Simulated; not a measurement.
A series of runs on As (buckled honeycomb monolayer).

The cell holds 2 atoms: 2 As. Its edges and angles: a = 3.544 Å, b = 3.544 Å, c = 26.000 Å, α = 90.0°, β = 90.0°, γ = 120.0°. Vacuum lies along c.

```xyz
2
Lattice="3.5443 0.0000 0.0000 -1.7722 3.0695 0.0000 0.0000 0.0000 26.0000" Properties=species:S:1:pos:R:3
As    0.0000    2.0463   12.3054
As    1.7722    1.0232   13.6946
```

The structure was relaxed with PBEsol. The runs that relaxed it are not among those shown.

G0W0 on PBEsol, 6×6×1 mesh, PAW set soft_1 files, bands and screening cutoff raised together. Program: an electronic-structure code.

| run | 1000 / bands | G0W0 gap (eV) |
| --- | --- | --- |
| 1022 bands, 135 eV | 0.9785 | 2.451 |
| 269 bands, 54 eV | 3.717 | 2.247 |
| 105 bands, 27 eV | 9.524 | 2.088 |

Q: Fit the values against 1000 / bands by a straight line and predict the withheld run, 563 bands, 90 eV (1000 / bands = 1.776). How good is the prediction?

Least squares: the means are x = 4.74 and y = 2.262 eV; Σ(x − x̄)(y − ȳ) = -1.527 and Σ(x − x̄)² = 38.08, so the slope is -0.04009.

G0W0: 2.452 −0.0401 x eV, with an r.m.s. residual of 0.041 eV. It predicts 2.381 eV; the run gave 2.397 eV, a miss of +0.016 eV, 4 % of the range of the series. The prediction is good.

With all rows in place the slope between neighbours lies between -0.07748 and -0.02728, so the series is no line and its intercept is not to be trusted; the two rows nearest to it give 2.517 eV.

Limits: not at the basis limit; coarse mesh for a sheet; no spin-orbit coupling.

Wall times in the study that this comes from, which may hold more runs than are used here (G0W0, PBEsol, As, 2 atoms, k-mesh 6×6×1, cutoff 420 eV, contour deformation), all on 4 threads of Arm Neoverse V1, shared host:

| empty bands | screening cutoff | wall time |
| --- | --- | --- |
| 548 | 90 eV | 3.6 min |
| 254 | 54 eV | 45 s |
| 90 | 27 eV | 13 s |
| 1007 | 135 eV | 17 min |

[Paths, hosts, dates, memory and timing lines, banners, echoed tables and standing remarks are left out of the program output.]

[Logs are printed without paths, hosts, clocks, repeated set-up lines and the standing remarks that a program may print on its own settings, such as how far it seeks lower states.]

[Runs of the session that timed out or met a known fault of the program may be left out.]

[Cells called generated may have been cut or substituted from an entry of the Crystallography Open Database or the Materials Project.]

[Hosts, paths, dates, database ids (printed as entryN), source tags and the programs' standing remarks are cut or masked in the printed files.]
